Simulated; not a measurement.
# Changing one interface of TiC/SiC/NbC, part 2 of 7

What does a monolayer at the interface do to tunnelling in TiC/SiC/NbC? The lower electrode is TiC rock salt(111), the upper one NbC rock salt(111); the barrier is SiC wurtzite(0001) (whole bilayers). In the first transport cell, after relaxation, the nearest pair of electrode and barrier is Ti–C at 2.09 Å, along the normal, at the lower face and C–Si at 1.87 Å, along the normal, at the upper one. Added layers are forced onto the same net, whatever their own spacing. All share a net of side 3.076 Å, which strains the lower electrode by +0.5 %, the upper one by -3.3 % and the barrier by -0.4 %, against typed lattice constants near PBE's. The first steps treat the bulk electrodes alone.

PBE DFT, plane waves, PAW files (the session's first sound run).

So far: Starting point; The strained electrode, electrode TiC rock salt(111); The strained electrode, electrode NbC rock salt(111).

## Step 4: Relaxing the interfaces, 16 atoms

System of this step: TiC/SiC/NbC. The cell holds 16 atoms: 8 C, 2 Ti, 4 Si and 2 Nb. Cell: a = 3.076 Å, b = 3.076 Å, c = 36.310 Å, α = 90.0°, β = 90.0°, γ = 120.0°. Vacuum lies along c.

The starting distances are typed guesses, too rough for a quantity that is exponential in distance. A short slab in vacuum serves: only the barrier and the layers next to it are taken over, and later cells can add or drop layers in the barrier's middle. The dipole correction removes the field that unlike faces would set up across the vacuum.

input.yaml

```yaml
crystal:
  lattice:
    - [3.076, 0.0, 0.0]
    - [-1.538, 2.663894142, 0.0]
    - [0.0, 0.0, 36.3103732318]
  atoms:
    - { symbol: C, position: [0.0, 0.0, 0.2203227146] }
    - { symbol: Ti, position: [0.33333333, 0.66666667, 0.2546351531] }
    - { symbol: C, position: [0.66666667, 0.33333333, 0.2889475915] }
    - { symbol: Ti, position: [0.0, 0.0, 0.32326003] }
    - { symbol: C, position: [0.0, 0.0, 0.3896322478] }
    - { symbol: Si, position: [0.33333333, 0.66666667, 0.4068611479] }
    - { symbol: C, position: [0.33333333, 0.66666667, 0.459668427] }
    - { symbol: Si, position: [0.0, 0.0, 0.476897327] }
    - { symbol: C, position: [0.0, 0.0, 0.5297046061] }
    - { symbol: Si, position: [0.33333333, 0.66666667, 0.5469335062] }
    - { symbol: C, position: [0.33333333, 0.66666667, 0.5997407853] }
    - { symbol: Si, position: [0.0, 0.0, 0.6169696854] }
    - { symbol: C, position: [0.0, 0.0, 0.6698471369] }
    - { symbol: Nb, position: [0.33333333, 0.66666667, 0.7064571864] }
    - { symbol: C, position: [0.66666667, 0.33333333, 0.7430672359] }
    - { symbol: Nb, position: [0.0, 0.0, 0.7796772854] }
kpoints:
  mp_grid: { grid: [8, 8, 1] }
scf:
  occupations: { method: fermi_dirac, width: 0.1 }
  max_iter: 150
hamiltonian:
  xc: pbe
efield:
  axis: 3
  dipole_correction: true
relax:
  f_tol: 0.04
  max_steps: 60
output:
  forces: true
```

Started as:

```console
$ dft run input.yaml --threads 4 --pin off --max-ram 12288MiB --backend cpu --events-out ev --progress --plain --runs-dir out
```

Numbers of over 12 decimals in the logs are rounded to 6 here.

Log:

```text
[...]
Crystal: 16 atoms, lattice volume = 297.532 Å³
Basis set: ecut = 420 eV, 5785 PW (Γ), exchange–correlation on 48×48×486 points (8 copies of the dense FFT grid, shifted against one another)
Bands: 65, of which v1, the nominal top of the filled ones, is band 49 counted from 1 (48 counted from 0)
Symmetry: 6 space group operations
[...]
k-points: 10 of 64 (time reversal used)
[...]
SCF iter   1: F=—  HF=-18652.820854 eV  |F-HF|=—  |Δ(HF+E_count)|=         —  Δρ=9.35e-3  dr2=1.14e1  ethr=1.77e-3  p=0.105 e·Å  D=6.40e-2 V/Å  ΔV_dip=-2.33 eV  dr2_dipole=1.18e1  V_vac-E_F(+/−)=4.98/7.29 eV  ⟨swp⟩=7.6  Hψ=3291  notcnv=0  defer=10
efield: sawtooth ramp at fractional position 0.9500 (placed from the atoms, in the widest stretch of the axis that holds none; the zero of the levels goes with the place), width 0.1000; the density the first Hamiltonian is built on has a dipole p = 0.105 e·Å; the dipole correction subtracts the counter field D = 6.40e-2 V/Å, which shifts the + side's vacuum level by -2.33 eV against the − side's; the planar-averaged density in the ramp window peaks in size at 1.2e-4 e/Å³
[...]
SCF iter   2: F=—  HF=-18652.827842 eV  |F-HF|=—  |Δ(HF+E_count)|=   6.99e-3  Δρ=7.87e-3  dr2=6.10e0  ethr=1.77e-3  p=0.096 e·Å  D=5.82e-2 V/Å  ΔV_dip=-2.11 eV  dr2_dipole=7.83e-1  V_vac-E_F(+/−)=4.54/6.66 eV  ⟨swp⟩=2.7  Hψ=970  notcnv=0  defer=13
[...]
SCF iter   7: F=-18652.691989 eV  HF=-18652.692015 eV  |F-HF|=2.56e-5  |Δ(HF+E_count)|=   3.21e-5  Δρ=5.11e-5  dr2=3.20e-5  ethr=4.08e-8  p=0.099 e·Å  D=6.03e-2 V/Å  ΔV_dip=-2.19 eV  dr2_dipole=1.28e-7  V_vac-E_F(+/−)=4.57/6.76 eV  ⟨swp⟩=4.8  Hψ=2909  notcnv=0
WARN: efield: at this solve's end the planar-averaged density reaches 1.24e-5 e/Å³ inside the ramp window [0.9225, 0.0775] (bound 1e-5 e/Å³); by the running means of the window's planes the mean density over a ramp is at most 1.16e-5 e/Å³, which is held to the bound (the quickstart, § The vacuum guard, A window that rings); the window's nearer edge stands 5.18 Å from this solve's nearest atom along the axis. Its work [...]
SCF 1 converged in 7 iterations: F = -18652.691989 eV  dr2 = 3.20e-5
[...]
relax step   1: F+E_penalty+E_count = -18652.69198947 eV  Δ(F+E_penalty+E_count) = +0.000e0 eV  max|allowed force component| = 1.883e0 eV/Å  Δτ_max = 0.0000 Å  (7 SCF iters, dr2 threshold 4.00e-5 eV, accepted)
[...]
SCF iter   1: F=—  HF=-18653.717318 eV  |F-HF|=—  |Δ(HF+E_count)|=         —  Δρ=1.87e-2  dr2=1.15e1  ethr=3.10e-3  p=0.099 e·Å  D=6.03e-2 V/Å  ΔV_dip=-2.19 eV  dr2_dipole=9.12e0  V_vac-E_F(+/−)=4.69/6.88 eV  ⟨swp⟩=6.6  Hψ=1971  notcnv=0  defer=8
efield: sawtooth ramp at fractional position 0.9500 (handed on by an earlier solve), width 0.1000; the density the first Hamiltonian is built on has a dipole p = 0.099 e·Å; the dipole correction subtracts the counter field D = 6.03e-2 V/Å, which shifts the + side's vacuum level by -2.19 eV against the − side's; the planar-averaged density in the ramp window peaks in size at 1.0e-5 e/Å³
[...]
SCF iter   2: F=—  HF=-18653.508209 eV  |F-HF|=—  |Δ(HF+E_count)|=   2.09e-1  Δρ=9.58e-3  dr2=8.03e-1  ethr=3.10e-3  p=0.103 e·Å  D=6.29e-2 V/Å  ΔV_dip=-2.28 eV  dr2_dipole=9.42e-2  V_vac-E_F(+/−)=4.46/6.75 eV  ⟨swp⟩=2.4  Hψ=1097  notcnv=0  defer=20
[...]
SCF iter   8: F=-18653.390599 eV  HF=-18653.390610 eV  |F-HF|=1.05e-5  |Δ(HF+E_count)|=   3.07e-7  Δρ=6.68e-5  dr2=1.97e-5  ethr=9.46e-8  p=0.107 e·Å  D=6.53e-2 V/Å  ΔV_dip=-2.37 eV  dr2_dipole=3.04e-7  V_vac-E_F(+/−)=4.52/6.89 eV  ⟨swp⟩=4.1  Hψ=1748  notcnv=0
SCF 2 converged in 8 iterations: F = -18653.390599 eV  dr2 = 1.97e-5
[...]
relax step   2: F+E_penalty+E_count = -18653.39059902 eV  Δ(F+E_penalty+E_count) = -6.986e-1 eV  max|allowed force component| = 1.487e0 eV/Å  Δτ_max = 0.1912 Å  (8 SCF iters, dr2 threshold 1.00e-4 eV, accepted)
SCF iter   1: F=—  HF=-18654.029049 eV  |F-HF|=—  |Δ(HF+E_count)|=         —  Δρ=1.83e-2  dr2=3.22e1  ethr=3.10e-3  p=0.107 e·Å  D=6.53e-2 V/Å  ΔV_dip=-2.37 eV  dr2_dipole=3.43e1  V_vac-E_F(+/−)=4.65/7.02 eV  ⟨swp⟩=5.2  Hψ=1663  notcnv=0  defer=19
[...]
SCF iter   8: F=-18653.712493 eV  HF=-18653.712521 eV  |F-HF|=2.77e-5  |Δ(HF+E_count)|=   1.74e-6  Δρ=8.05e-5  dr2=3.77e-5  ethr=9.93e-8  p=0.109 e·Å  D=6.65e-2 V/Å  ΔV_dip=-2.41 eV  dr2_dipole=5.80e-7  V_vac-E_F(+/−)=4.58/6.99 eV  ⟨swp⟩=4.0  Hψ=1835  notcnv=0
SCF 3 converged in 8 iterations: F = -18653.712493 eV  dr2 = 3.77e-5
relax step   3: F+E_penalty+E_count = -18653.71249327 eV  Δ(F+E_penalty+E_count) = -3.219e-1 eV  max|allowed force component| = 7.978e-1 eV/Å  Δτ_max = 0.1948 Å  (8 SCF iters, dr2 threshold 1.00e-4 eV, accepted)
[...]
relax step   4: F+E_penalty+E_count = -18653.83749472 eV  Δ(F+E_penalty+E_count) = -1.250e-1 eV  max|allowed force component| = 5.609e-1 eV/Å  Δτ_max = 0.2000 Å  (6 SCF iters, dr2 threshold 1.00e-4 eV, accepted)
[...]
relax step   5: F+E_penalty+E_count = -18653.86733712 eV  Δ(F+E_penalty+E_count) = -2.984e-2 eV  max|allowed force component| = 2.949e-1 eV/Å  Δτ_max = 0.0671 Å  (7 SCF iters, dr2 threshold 9.06e-5 eV, accepted)
[...]
relax step   6: F+E_penalty+E_count = -18653.87497239 eV  Δ(F+E_penalty+E_count) = -7.635e-3 eV  max|allowed force component| = 1.915e-1 eV/Å  Δτ_max = 0.0406 Å  (6 SCF iters, dr2 threshold 2.41e-5 eV, accepted)
[...]
relax step   7: F+E_penalty+E_count = -18653.87662617 eV  Δ(F+E_penalty+E_count) = -1.654e-3 eV  max|allowed force component| = 3.071e-2 eV/Å  Δτ_max = 0.0176 Å  (6 SCF iters, dr2 threshold 1.01e-5 eV, accepted)
[...]
SCF iter   4: F=-18653.876632 eV  HF=-18653.876632 eV  |F-HF|=2.52e-8  |Δ(HF+E_count)|=   1.72e-9  Δρ=3.49e-6  dr2=8.39e-8  ethr=1.02e-10  p=0.096 e·Å  D=5.85e-2 V/Å  ΔV_dip=-2.12 eV  dr2_dipole=2.23e-8  V_vac-E_F(+/−)=4.59/6.71 eV  ⟨swp⟩=4.0  Hψ=2634  notcnv=0
SCF 8 converged in 4 iterations: F = -18653.876632 eV  dr2 = 8.39e-8
relax step   8: F+E_penalty+E_count = -18653.87663201 eV  Δ(F+E_penalty+E_count) = -5.836e-6 eV  max|allowed force component| = 3.107e-2 eV/Å  Δτ_max = 0.0000 Å  (4 SCF iters, accepted)
SCF converged after 4 iterations
Free energy (F): -18653.876632 eV
[...]
Internal energy: -18653.604486 eV  (E = F + TS)
E sigma→0 (E₀):  -18653.740559 eV
Entropy (-TS):   -0.272146 eV (-17.009 meV/atom)
Fermi energy:    4.878052 eV
Dipole field:    D = 0.058300 V/Å  (p = 0.095862 e·Å, saw-weighted, corrected)
Work function:   Φ+ = 4.5937 eV   Φ− = 6.7108 eV
Levels:          The Fermi level and band energies are counted from a zero that moves with the ramp; work functions are not
[...]
--- Forces (eV/Å), atoms counted from 1 ---
  atom   1  C      0.00000000     0.00000000    -0.00250434
  atom   2  Ti     0.00000000    -0.00000000    -0.00836073
  atom   3  C     -0.00000000     0.00000000    -0.02382957
  atom   4  Ti     0.00000000    -0.00000000     0.03108654
  atom   5  C     -0.00000000     0.00000000     0.00520397
  atom   6  Si     0.00000000    -0.00000000    -0.00971081
  atom   7  C      0.00000000    -0.00000000     0.01299452
  atom   8  Si    -0.00000000     0.00000000    -0.00861652
  atom   9  C     -0.00000000     0.00000000     0.00913482
  atom  10  Si     0.00000000    -0.00000000    -0.00665132
  atom  11  C      0.00000000    -0.00000000     0.00529344
  atom  12  Si    -0.00000000     0.00000000    -0.00319717
  atom  13  C      0.00000000    -0.00000000     0.00015382
  atom  14  Nb     0.00000000    -0.00000000     0.00316154
  atom  15  C     -0.00000000     0.00000000    -0.00493697
  atom  16  Nb     0.00000000    -0.00000000     0.00108644
  max |Σ_I F_I| component: 3.08e-4 eV/Å
--- Relaxed structure (8 steps of the walk, 8 accepted, 0 SCFs on fresh bases) ---
  F+E_penalty+E_count = -18653.87663201 eV   max|allowed force component| = 3.107e-2 eV/Å
  atoms:
    - { symbol: C, position: [1.2735569797272301e-17, -6.01370805349887e-17, 0.237514] }
    - { symbol: Ti, position: [0.333333, 0.666667, 0.261506] }
    - { symbol: C, position: [0.666667, 0.333333, 0.304054] }
    - { symbol: Ti, position: [2.2028204734746815e-17, -6.013708053499342e-17, 0.329815] }
    - { symbol: C, position: [2.964707789739885e-17, -6.013708053499513e-17, 0.387467] }
    - { symbol: Si, position: [0.333333, 0.666667, 0.404102] }
    - { symbol: C, position: [0.333333, 0.666667, 0.457094] }
    - { symbol: Si, position: [2.9966333064880575e-17, -6.013708053499518e-17, 0.474367] }
    - { symbol: C, position: [3.0198513947684203e-17, -6.013708053499522e-17, 0.526909] }
    - { symbol: Si, position: [0.333333, 0.666667, 0.544549] }
    - { symbol: C, position: [0.333333, 0.666667, 0.596990] }
    - { symbol: Si, position: [2.9621827748846196e-17, -6.013708053499521e-17, 0.614834] }
    - { symbol: C, position: [3.087710724640777e-17, -6.013708053499522e-17, 0.666274] }
    - { symbol: Nb, position: [0.333333, 0.666667, 0.699257] }
    - { symbol: C, position: [0.666667, 0.333333, 0.737841] }
    - { symbol: Nb, position: [3.616616824323481e-17, -6.013708053499522e-17, 0.770051] }
```

Elapsed: 30 s, on 4 threads of Arm Neoverse V2, shared host; peak memory 0.79 GiB.

The steps of the relaxation:

```csv
step,energy less that of the first step (eV),largest force component (eV/Å)
1,0.0000,1.8835
2,-0.6986,1.4866
3,-1.0205,0.7978
4,-1.1455,0.5609
5,-1.1753,0.2949
6,-1.1830,0.1915
7,-1.1846,0.0307
8,-1.1846,0.0311
```

The run keeps the 6 symmetry operations that it works with, so distortions that break them were not tested.

The atoms that moved most (Å):

```csv
atom,dx,dy,dz,length
C1,0.000,0.000,0.624,0.624
C3,0.000,0.000,0.549,0.549
Nb16,0.000,0.000,-0.350,0.350
Nb14,0.000,0.000,-0.261,0.261
Ti2,0.000,0.000,0.249,0.249
Ti4,0.000,0.000,0.238,0.238
C15,0.000,0.000,-0.190,0.190
C13,0.000,0.000,-0.130,0.130
```

The relaxed structure:

```cif
data_structure
_symmetry_space_group_name_H-M 'P 1'
_symmetry_Int_Tables_number 1
_cell_length_a 3.0760
_cell_length_b 3.0760
_cell_length_c 36.3104
_cell_angle_alpha 90.000
_cell_angle_beta 90.000
_cell_angle_gamma 120.000
_cell_volume 297.53
loop_
_atom_site_label
_atom_site_type_symbol
_atom_site_fract_x
_atom_site_fract_y
_atom_site_fract_z
_atom_site_occupancy
C1 C 0.00000 0.00000 0.23751 1
Ti2 Ti 0.33333 0.66667 0.26151 1
C3 C 0.66667 0.33333 0.30405 1
Ti4 Ti 0.00000 0.00000 0.32982 1
C5 C 0.00000 0.00000 0.38747 1
Si6 Si 0.33333 0.66667 0.40410 1
C7 C 0.33333 0.66667 0.45709 1
Si8 Si 0.00000 0.00000 0.47437 1
C9 C 0.00000 0.00000 0.52691 1
Si10 Si 0.33333 0.66667 0.54455 1
C11 C 0.33333 0.66667 0.59699 1
Si12 Si 0.00000 0.00000 0.61483 1
C13 C 0.00000 0.00000 0.66627 1
Nb14 Nb 0.33333 0.66667 0.69926 1
C15 C 0.66667 0.33333 0.73784 1
Nb16 Nb 0.00000 0.00000 0.77005 1
```

This step gave:

```
free energy  : -18653.8766 eV
Fermi energy : 4.878 eV
```

The largest force component on a free atom ends at 0.031 eV/Å. At one or more of this run's solves the program warned of density in the dipole ramp over its bound, where dipole, forces and levels can be off.

(Part 2 of 7 ends here.)

[Logs are printed without paths, hosts, clocks, repeated set-up lines and the standing remarks that a program may print on its own settings, such as how far it seeks lower states.]

[Hosts, paths, dates, database ids (printed as entryN), source tags and the programs' standing remarks are cut or masked in the printed files.]
